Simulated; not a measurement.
# Li2SbCN (built on the sites of a database entry of Li2CN2): from the cell to its phonons

Wanted: vibrations and spectra of Li2SbCN (built on the sites of a database entry of Li2CN2); the cell is already relaxed.

Method: DFT PBEsol, scalar-relativistic, plane waves, norm-conserving pseudopotentials.

The structure was built from a prototype and need not be the compound's stable phase.

### Step 1. Starting point

It takes space group I4mm (No. 107, tetragonal). The conventional cell has a = 5.041 Å, b = 5.041 Å, c = 9.828 Å, α = 90.00°, β = 90.00°, γ = 90.00°. Nearest to Li lie 2 N at 2.64 Å and 2 Sb at 2.68 Å. Nearest to C lie 1 N at 1.19 Å and 1 Sb at 2.05 Å. Nearest to Sb lie 1 C at 2.05 Å. Nearest to N lie 1 C at 1.19 Å. Farther neighbours and most contacts between anions are not listed.

### Step 2. Linear response at the zone centre

The cell comes from relaxations at this level that are not shown. The zone centre is the only wavevector solved here; it holds the modes that light can see, as far as symmetry allows. The response to a homogeneous field gives the Born charges and the dielectric tensor, and its change with displacement the Raman tensors.

File input.yaml:

```yaml
crystal:
  lattice:
    - [-2.5206446099, 2.5206446099, 4.9141274656]
    - [2.5206446099, -2.5206446099, 4.9141274656]
    - [2.5206446099, 2.5206446099, -4.9141274656]
  atoms:
    - { symbol: Li, position: [0.7627376927, 0.2627376927, 0.5] }
    - { symbol: Li, position: [0.2627376927, 0.7627376927, 0.5] }
    - { symbol: C, position: [-0.0377027011, -0.0377027011, 0.0] }
    - { symbol: Sb, position: [0.1710948237, 0.1710948237, 0.0] }
    - { symbol: "N", position: [0.8411324917, 0.8411324917, 0.0] }
kpoints:
  mp_grid: { grid: [8, 8, 8] }
hamiltonian:
  xc: pbesol
  pseudopotentials: { kind: nc }
scf:
  occupations: { method: fixed }
output:
  eigenvalues: true
phonons:
  method: dfpt
  dielectric: true
  rigid_motions: translations
  raman: true
```

The run is started by

```sh
$ dft run input.yaml --threads 4 --pin off --max-ram 14336MiB --backend cpu --events-out ev --progress --plain --runs-dir out
```

Numbers of over 12 decimals in the logs are rounded to 6 here.

Log:

```text
Engine: dft, aarch64-unknown-linux-gnu
Pseudopotentials: kind: nc
Pseudopotential: Li, nc, valence charge 3, recommended cutoff 1006.821291 eV (normal), Li.nc.paw (PseudoDojo's, or run here from an input of PseudoDojo's: the run reads no file of this project's for it)
Pseudopotential: C, nc, valence charge 4, recommended cutoff 1115.666836 eV (normal), C.nc.paw (PseudoDojo's, or run here from an input of PseudoDojo's: the run reads no file of this project's for it)
Pseudopotential: Sb, nc, valence charge 15, recommended cutoff 1088.45545 eV (normal), Sb.nc.paw (PseudoDojo's, or run here from an input of PseudoDojo's: the run reads no file of this project's for it)
Pseudopotential: N, nc, valence charge 5, recommended cutoff 1142.878222 eV (normal), N.nc.paw (PseudoDojo's, or run here from an input of PseudoDojo's: the run reads no file of this project's for it)
Functional definition: PBEsol
  exchange = pbesol_x
  correlation = pbesol_c
Crystal: 5 atoms, lattice volume = 124.891 Å³
Basis set: ecut = 1142.878222 eV, 10927 PW (Γ), exchange–correlation on 144×144×144 points (8 copies of the dense FFT grid, shifted against one another)
Bands: 20, of which v1, the nominal top of the filled ones, is band 15 counted from 1 (14 counted from 0)
Symmetry: 8 space group operations
k-points: 260 of 512 (irreducible under 1 space group operation, time reversal used)
Non-local potential: Li, projectors of the file, l = 0: 2, l = 1: 2
Non-local potential: C, projectors of the file, l = 0: 2, l = 1: 2
Non-local potential: Sb, projectors of the file, l = 0: 2, l = 1: 2, l = 2: 2, l = 3: 2
Non-local potential: N, projectors of the file, l = 0: 2, l = 1: 2
Initial density: superposition of atomic densities (chi_scale 0.1, normalization cell, long waves kept (reshape's long-wave potential 0.01 eV rms))
Initial wavefunctions: pseudopotential atomic-orbital guess
Functional: x = pbesol(κ = 0.804, μ = 0.123457), c = pbesol(β = 0.046)
SCF iter   1: F=—  HF=-3305.326338 eV  |F-HF|=—  |Δ(HF+E_count)|=         —  Δρ=5.05e-2  dr2=4.31e0  ethr=3.10e-3  ⟨swp⟩=5.0  Hψ=23938  notcnv=0  defer=501
preconditioner: auto → none  [insulator: Δε(μ)=2.730 eV  Ē_g=8.484 eV  n_scr=14 (ndim 8)  ℏωp=12.4 eV  f_vac=0.069  ε∞_Penn≈3.1]
SCF iter   2: F=—  HF=-3303.821511 eV  |F-HF|=—  |Δ(HF+E_count)|=    1.50e0  Δρ=2.28e-2  dr2=6.29e-1  ethr=3.10e-3  ⟨swp⟩=3.8  Hψ=12821  notcnv=0  defer=615
SCF iter   3: F=—  HF=-3303.700553 eV  |F-HF|=—  |Δ(HF+E_count)|=   1.21e-1  Δρ=1.08e-2  dr2=2.29e-1  ethr=2.10e-3  ⟨swp⟩=3.0  Hψ=12147  notcnv=0  defer=573
SCF iter   4: F=—  HF=-3303.649270 eV  |F-HF|=—  |Δ(HF+E_count)|=   5.13e-2  Δρ=3.35e-3  dr2=1.07e-2  ethr=7.64e-4  ⟨swp⟩=3.0  Hψ=7728  notcnv=0  defer=724
SCF iter   5: F=—  HF=-3303.651023 eV  |F-HF|=—  |Δ(HF+E_count)|=   1.75e-3  Δρ=1.95e-3  dr2=4.94e-3  ethr=3.58e-5  ⟨swp⟩=3.0  Hψ=10411  notcnv=0  defer=774
SCF iter   6: F=—  HF=-3303.650707 eV  |F-HF|=—  |Δ(HF+E_count)|=   3.17e-4  Δρ=6.69e-4  dr2=3.49e-4  ethr=1.65e-5  ⟨swp⟩=3.0  Hψ=7850  notcnv=0  defer=777
SCF iter   7: F=—  HF=-3303.650989 eV  |F-HF|=—  |Δ(HF+E_count)|=   2.82e-4  Δρ=1.10e-4  dr2=1.09e-5  ethr=1.16e-6  ⟨swp⟩=2.0  Hψ=6998  notcnv=0  defer=774
SCF iter   8: F=—  HF=-3303.651003 eV  |F-HF|=—  |Δ(HF+E_count)|=   1.41e-5  Δρ=2.26e-5  dr2=5.56e-7  ethr=3.62e-8  ⟨swp⟩=2.7  Hψ=8614  notcnv=0  defer=643
SCF iter   9: F=—  HF=-3303.650893 eV  |F-HF|=—  |Δ(HF+E_count)|=   1.10e-4  Δρ=9.32e-6  dr2=8.32e-8  ethr=1.85e-9  ⟨swp⟩=2.0  Hψ=8353  notcnv=0  defer=324
SCF iter  10: F=—  HF=-3303.650893 eV  |F-HF|=—  |Δ(HF+E_count)|=   1.49e-8  Δρ=2.52e-6  dr2=3.99e-9  ethr=2.77e-10  ⟨swp⟩=2.0  Hψ=8321  notcnv=0  defer=350
SCF iter  11: F=—  HF=-3303.650893 eV  |F-HF|=—  |Δ(HF+E_count)|=   6.28e-9  Δρ=8.10e-7  dr2=3.00e-10  ethr=1.33e-11  ⟨swp⟩=2.0  Hψ=8320  notcnv=0  defer=354
[...]
k-point 0: bands = [... 11 lower, -2.8218, -1.7440, 1.0669, 1.0669, 4.0253, 5.3476, 5.7440, 5.7440, ... 1 higher]
  k-point 1: bands = [... 11 lower, -2.8341, -1.8245, 0.9944, 1.0998, 4.2175, 5.3815, 5.7167, 5.8017, ... 1 higher]
  k-point 2: bands = [... 11 lower, -2.8640, -2.0265, 0.8303, 1.2043, 4.6315, 4.9790, 5.6998, 6.6710, ... 1 higher]
  k-point 259: bands = [... 11 lower, -2.9616, -2.7250, 1.7716, 1.7716, 3.6251, 4.6816, 4.6816, 6.3435, ... 1 higher]
--- Phonons (Γ-DFPT): 9 representative perturbations + reference, on 260 of 512 k-points (Σ response iterations 34) ---
  k mesh reduced under 1 symmetry operation, with k and −k counted as one. Each operation leaves every solved perturbation unchanged. A smaller set is not considered because the run solves the response to a homogeneous field
  ASR residual: 3.040e-4 → 0.000e0 eV/Å²; symmetrization residual: 3.988e-6 eV/Å²
  ASR residual per site (eV/Å²): 1.59e-5 1.59e-5 7.81e-5 3.04e-4 7.80e-5
  Γ frequencies (cm⁻¹): -229.39 -229.39 0.00 0.00 0.00 82.49 82.49 193.59 210.26 355.13 355.13 446.25 446.54 446.54 1959.00
  ε∞ (high-frequency dielectric tensor):
        3.117666     0.000000     0.000000
        0.000000     3.117666     0.000000
        0.000000     0.000000     4.398997
  softest optical mode at Γ: -229.39 cm⁻¹; the repairs (sum rule, projections) moved no ω² at Γ by more than (2.03 cm⁻¹)²
  Born effective charges Z* (e; rows j = field, columns β = displacement):
    site 0:
         0.91384   -0.00000   -0.00000
        -0.00000    1.05863    0.00000
        -0.00000   -0.00000    0.88311
    site 1:
         1.05863   -0.00000   -0.00000
        -0.00000    0.91384    0.00000
        -0.00000   -0.00000    0.88311
    site 2:
        -0.49659   -0.00000    0.00000
        -0.00000   -0.49659   -0.00000
        -0.00000   -0.00000    2.95259
    site 3:
        -0.75022   -0.00000    0.00000
        -0.00000   -0.75022    0.00000
         0.00000    0.00000   -1.45991
    site 4:
        -0.72566    0.00000   -0.00000
         0.00000   -0.72566    0.00000
         0.00000   -0.00000   -3.25890
  Z* charge neutrality: 2.632e-3 e pre-enforcement
  solved inside a basis spanned on kpoints, on 8×8×8 k-points: ε∞ is read to err by 1.2e-2, Z* by 1.7e-2 e (field_mesh: kpoints solves on kpoints); Z* is corrected for what the basis lacks
  Raman tensors (in the event stream and the table raman_tensors.tsv): an entry may err by 2.5e-1 Å², one of the second-order susceptibility by 5.1e-2 pm/V (basis, points and sum rule); their sum over the sites missed zero by 7.379e-4 Å² ahead of its enforcement
  optical modes at Γ without the LO–TO term, one row a degenerate level:
      ω (cm⁻¹)  modes    IR ((D/Å)²/amu)  static Raman (Å⁴/amu)  depolarisation
       -229.39      2             8.0382                63.5363           0.750
         82.49      2             0.0866                25.0991           0.750
        193.59      1             0.0000                 2.9898           0.750
        210.26      1             5.9855               312.8543           0.047
        355.13      2             1.3161                 3.7932           0.750
        446.25      1             0.1855               125.8821           0.001
        446.54      2             6.4579                18.1044           0.750
       1959.00      1            33.6560              9019.3759           0.366
  optical modes at Γ + LO–TO along q̂ = [1.0000, 0.0000, 0.0000]:
      ω (cm⁻¹)  modes    IR ((D/Å)²/amu)  static Raman (Å⁴/amu)  depolarisation
       -229.39      1             4.0191                31.7681           0.750
       -180.81      1             3.2555                57.2520           0.750
         82.49      1             0.0433                12.5496           0.750
         84.38      1             0.0760                17.1998           0.750
        193.59      1             0.0000                 2.9898           0.750
        210.26      1             5.9855               312.8543           0.047
[...]
optical modes at Γ + LO–TO along q̂ = [0.0000, 1.0000, 0.0000]:
      ω (cm⁻¹)  modes    IR ((D/Å)²/amu)  static Raman (Å⁴/amu)  depolarisation
[...]
optical modes at Γ + LO–TO along q̂ = [0.0000, 0.0000, 1.0000]:
      ω (cm⁻¹)  modes    IR ((D/Å)²/amu)  static Raman (Å⁴/amu)  depolarisation
[...]
257.97      1             5.5271               299.3583           0.011
        355.13      2             1.3161                 3.7932           0.750
        446.54      2             6.4579                18.1044           0.750
        447.16      1             0.2357               140.9113           0.002
       1992.28      1            34.0642              8818.3021           0.317
[key lines of the parts left out:]
SCF converged after 12 iterations
Free energy (F): -3303.650893 eV
Fermi energy:    1.771622 eV
```

It took 26 min on 4 threads of Arm Neoverse V1, shared host; peak memory 11 GiB.

The column dr2 measures how far the density is from self-consistency, as an energy; F and HF (Harris–Foulkes) agree once it is small.

Numbers from this step:

* gap on the k-mesh: 1.853 eV
* volume per atom: 24.98 Å³
* sum-rule residual before enforcement: 3.04e-4 eV/Å²
* miss of the charge sum rule: 0.002632 e
* estimated error of the dielectric tensor: 0.01210
* estimated error of the Born charges: 0.01690 e
* point group: 4mm
* highest optical mode at the zone centre (no LO-TO term): 1959 cm⁻¹
* lowest optical zone-centre mode: -229.4 cm⁻¹
* mean high-frequency dielectric constant: 3.545
* largest Born charge (third of the trace): -1.570 e
* top of the zone-centre spectrum with the field: 1992 cm⁻¹

Without the LO-TO term. Patterns of degenerate modes are one choice out of their space. Modes at Γ, with each element's share of the kinetic energy (negative means imaginary):

| mode | frequency (cm⁻¹) | symmetry | Li % | C % | Sb % | N % |
| --- | --- | --- | --- | --- | --- | --- |
| 1 | -229.4 | E | 78 | 2 | 0 | 20 |
| 2 | -229.4 | E | 78 | 2 | 0 | 20 |
| 3 | 0.0 | acoustic | 9 | 7 | 75 | 9 |
| 4 | 0.0 | acoustic | 9 | 7 | 75 | 9 |
| 5 | 0.0 | acoustic | 9 | 7 | 75 | 9 |
| 6 | 82.5 | E | 17 | 19 | 20 | 45 |
| 7 | 82.5 | E | 17 | 19 | 20 | 45 |
| 8 | 193.6 | B1 | 100 | 0 | 0 | 0 |
| 9 | 210.3 | A1 | 91 | 0 | 9 | 0 |
| 10 | 355.1 | E | 8 | 68 | 0 | 24 |
| 11 | 355.1 | E | 8 | 68 | 0 | 24 |
| 12 | 446.2 | A1 | 1 | 35 | 15 | 48 |
| 13 | 446.5 | E | 89 | 4 | 5 | 2 |
| 14 | 446.5 | E | 89 | 4 | 5 | 2 |
| 15 | 1959.0 | A1 | 0 | 57 | 0 | 43 |

Displacements in mode 1 (-229.4 cm⁻¹), the largest set to 1:
```
Li1  0.00  0.01  0.00
Li2  0.00  1.00  0.00
C3   0.00 -0.12  0.00
Sb4  0.00  0.00  0.00
N5   0.00 -0.36  0.00
```

Displacements in mode 7 (82.5 cm⁻¹), the largest set to 1:
```
Li1 -0.01 -0.12  0.00
Li2  0.00  0.86  0.00
C3   0.00  0.70  0.00
Sb4  0.00 -0.23  0.00
N5  -0.01  1.00  0.00
```

Optical modes at the zone centre, without and with the macroscopic field of the longitudinal modes; each column is sorted by frequency, so a row need not hold one and the same mode. Modes with and without the field, by row:

| rank among optical modes | no field (cm⁻¹) | q along (1, 0, 0) (cm⁻¹) | q along (0, 0, 1) (cm⁻¹) |
| --- | --- | --- | --- |
| 1 | -229.4 | -229.4 | -229.4 |
| 2 | -229.4 | -180.8 | -229.4 |
| 3 | 82.5 | 82.5 | 82.5 |
| 4 | 82.5 | 84.4 | 82.5 |
| 5 | 193.6 | 193.6 | 193.6 |
| 6 | 210.3 | 210.3 | 258 |
| 7 | 355.1 | 355.1 | 355.1 |
| 8 | 355.1 | 359.6 | 355.1 |
| 9 | 446.2 | 446.2 | 446.5 |
| 10 | 446.5 | 446.5 | 446.5 |
| 11 | 446.5 | 468.5 | 447.2 |
| 12 | 1959 | 1959 | 1992 |

Born charge (rows field, columns displacement) (e), principal values of the symmetric part by kind of site:

| atom | atoms with these values | low | middle | high | mean |
| --- | --- | --- | --- | --- | --- |
| Li1 | 2 | 0.88 | 0.91 | 1.06 | 0.95 |
| C3 | 1 | -0.50 | -0.50 | 2.95 | 0.65 |
| Sb4 | 1 | -1.46 | -0.75 | -0.75 | -0.99 |
| N5 | 1 | -3.26 | -0.73 | -0.73 | -1.57 |

In full for N5:

```
-0.73  0.00  0.00
 0.00 -0.73  0.00
 0.00  0.00 -3.26
```

High-frequency dielectric tensor:

```
3.12 0.00 0.00
0.00 3.12 0.00
0.00 0.00 4.40
```

Transverse modes; imaginary modes are left out. Lines of the infrared spectrum (strongest = 100):

| position (cm⁻¹) | lines merged | relative intensity |
| --- | --- | --- |
| 82 | 1 | 0.3 |
| 194 | 1 | 0.0 |
| 210 | 1 | 18 |
| 355 | 1 | 3.9 |
| 446 | 2 | 20 |
| 1959 | 1 | 100 |

Activity x (w_L - w)^4 (n + 1)/w, 532 nm, 300 K; imaginary modes are left out; the tensors are static ones, while 532 nm light lies above the computed direct gap, where resonance would change the heights; modes without the macroscopic field alone. Lines of the Raman spectrum (strongest = 100):

| position (cm⁻¹) | lines merged | relative intensity |
| --- | --- | --- |
| 82 | 1 | 31 |
| 194 | 1 | 0.8 |
| 210 | 1 | 76 |
| 355 | 1 | 0.4 |
| 446 | 2 | 11 |
| 1959 | 1 | 100 |

Static second-order susceptibility (pm/V), twice the coefficient d of second-harmonic generation. Second order susceptibility, by row:

| field along | xx | yy | zz | yz | xz | xy |
| --- | --- | --- | --- | --- | --- | --- |
| x | 0 | 0 | 0 | 0 | -14.51 | 0 |
| y | 0 | 0 | 0 | -14.51 | 0 | 0 |
| z | -14.51 | -14.51 | 8.06 | 0 | 0 | 0 |

Before it was imposed, the acoustic sum rule was missed by 3.0e-4 eV/Å² and the charge sum rule by 0.0026 e. Small misses are needed for a sound result but don't prove that mesh and cutoff are converged. The lowest optical mode is imaginary, 229.4i cm⁻¹, so the energy falls along it.

### Step 3. Another isotope, element C, natural mass 12.011 amu

An isotope changes the mass and not the force constants, so no new electronic calculation is needed; the shifts show which modes move this element.

The same force constants with the mass of C changed from 12.011 to 13.003 u (phonopy, no LO-TO term). Both lists are sorted by frequency; levels can cross, so a row need not hold one and the same mode. Modes under 3 cm⁻¹ are left out. Isotope shifts, by row:

| q | rank | natural mass (cm⁻¹) | changed mass (cm⁻¹) |
| --- | --- | --- | --- |
| 0 0 0 | 1 | -229.4 | -229.2 |
| 0 0 0 | 2 | -229.4 | -229.2 |
| 0 0 0 | 6 | 82.49 | 81.86 |
| 0 0 0 | 7 | 82.49 | 81.86 |
| 0 0 0 | 8 | 193.6 | 193.6 |
| 0 0 0 | 9 | 210.3 | 210.3 |
| 0 0 0 | 10 | 355.1 | 345.7 |
| 0 0 0 | 11 | 355.1 | 345.7 |
| 0 0 0 | 12 | 446.2 | 439.9 |
| 0 0 0 | 13 | 446.5 | 445.9 |
| 0 0 0 | 14 | 446.5 | 445.9 |
| 0 0 0 | 15 | 1959 | 1916 |

A mode of this element alone would shift by -3.89 %. The highest zone-centre frequency without the field goes from 1959.0 to 1915.9 cm⁻¹ (-2.2 %).

### Step 4. Another isotope, element Li, natural mass 6.94 amu

The same for Li, from 6.94 to 6.02 u.

The same force constants with the mass of Li changed from 6.940 to 6.015 u (phonopy, no LO-TO term). Both lists are sorted by frequency; levels can cross, so a row need not hold one and the same mode. Modes under 3 cm⁻¹ are left out. Isotope shifts, by row:

| q | rank | natural mass (cm⁻¹) | changed mass (cm⁻¹) |
| --- | --- | --- | --- |
| 0 0 0 | 1 | -229.4 | -242.6 |
| 0 0 0 | 2 | -229.4 | -242.6 |
| 0 0 0 | 6 | 82.49 | 83.44 |
| 0 0 0 | 7 | 82.49 | 83.44 |
| 0 0 0 | 8 | 193.6 | 207.9 |
| 0 0 0 | 9 | 210.3 | 224.4 |
| 0 0 0 | 10 | 355.1 | 356.9 |
| 0 0 0 | 11 | 355.1 | 356.9 |
| 0 0 0 | 12 | 446.2 | 446.5 |
| 0 0 0 | 13 | 446.5 | 476.4 |
| 0 0 0 | 14 | 446.5 | 476.4 |
| 0 0 0 | 15 | 1959 | 1959 |

A mode of this element alone would shift by +7.41 %. The highest zone-centre frequency without the field goes from 1959.0 to 1959.0 cm⁻¹ (+0.0 %).

### Step 5. Another isotope, element N, natural mass 14.007 amu

The same for N, from 14.01 to 15.00 u.

A mode of this element alone would shift by -3.37 %. The highest zone-centre frequency without the field goes from 1959.0 to 1931.1 cm⁻¹ (-1.4 %).

### Step 6. Another isotope, element Sb, natural mass 121.76 amu

The same for Sb, from 121.76 to 122.90 u.

The same force constants with the mass of Sb changed from 121.760 to 122.904 u (phonopy, no LO-TO term). Both lists are sorted by frequency; levels can cross, so a row need not hold one and the same mode. Modes under 3 cm⁻¹ are left out. Isotope shifts, by row:

| q | rank | natural mass (cm⁻¹) | changed mass (cm⁻¹) |
| --- | --- | --- | --- |
| 0 0 0 | 1 | -229.4 | -229.4 |
| 0 0 0 | 2 | -229.4 | -229.4 |
| 0 0 0 | 6 | 82.49 | 82.42 |
| 0 0 0 | 7 | 82.49 | 82.42 |
| 0 0 0 | 8 | 193.6 | 193.6 |
| 0 0 0 | 9 | 210.3 | 210.2 |
| 0 0 0 | 10 | 355.1 | 355.1 |
| 0 0 0 | 11 | 355.1 | 355.1 |
| 0 0 0 | 12 | 446.2 | 445.9 |
| 0 0 0 | 13 | 446.5 | 446.4 |
| 0 0 0 | 14 | 446.5 | 446.4 |
| 0 0 0 | 15 | 1959 | 1959 |

A mode of this element alone would shift by -0.47 %. The highest zone-centre frequency without the field goes from 1959.0 to 1959.0 cm⁻¹ (+0.0 %).

### Step 7. Summary of results

```yaml
space_group_within_0p01_a: I4mm
volume_per_atom: 25.0 Å³
gap_on_the_k_mesh: 1.85 eV
highest_optical_mode_at_the_zone_centre_no_lo_to_term: 1959 cm⁻¹
top_of_the_zone_centre_spectrum_with_the_field: 1992 cm⁻¹
lowest_optical_zone_centre_mode: -229 cm⁻¹
mean_high_frequency_dielectric_constant: 3.54
largest_born_charge_third_of_the_trace: -1.57 e
imaginary_modes_at_gamma_the_only_wavevector_solved: yes
```

**Reading.** A zone-centre mode is imaginary (229.4i cm⁻¹), so this structure is not a minimum of the energy. Without the field, the optical modes at Γ span -229 to 1959 cm⁻¹ (negative means imaginary). No dispersion was computed. With the macroscopic field of the longitudinal modes the top of the zone-centre spectrum lies at 1992 cm⁻¹, against 1959 cm⁻¹ without it. Among the real modes, the strongest infrared line is at 1959 cm⁻¹. Averaged over orientations, the strongest Raman line at 532 nm and 300 K is at 1959 cm⁻¹, among the modes without the field; their longitudinal partners can be Raman active too. The tensors are the static, non-resonant ones, while 532 nm light (2.33 eV) lies above the computed gap. Spin-orbit coupling is left out, which can matter for the heavy elements here. The starting cell was built on a prototype and not taken from a measurement, so the phase need not exist. These are harmonic frequencies at zero temperature: anharmonic shifts, linewidths and thermal expansion are left out.

[Logs are printed without paths, hosts, clocks, repeated set-up lines and the standing remarks that a program may print on its own settings, such as how far it seeks lower states.]

[Hosts, paths, dates, database ids (printed as entryN), source tags and the programs' standing remarks are cut or masked in the printed files.]
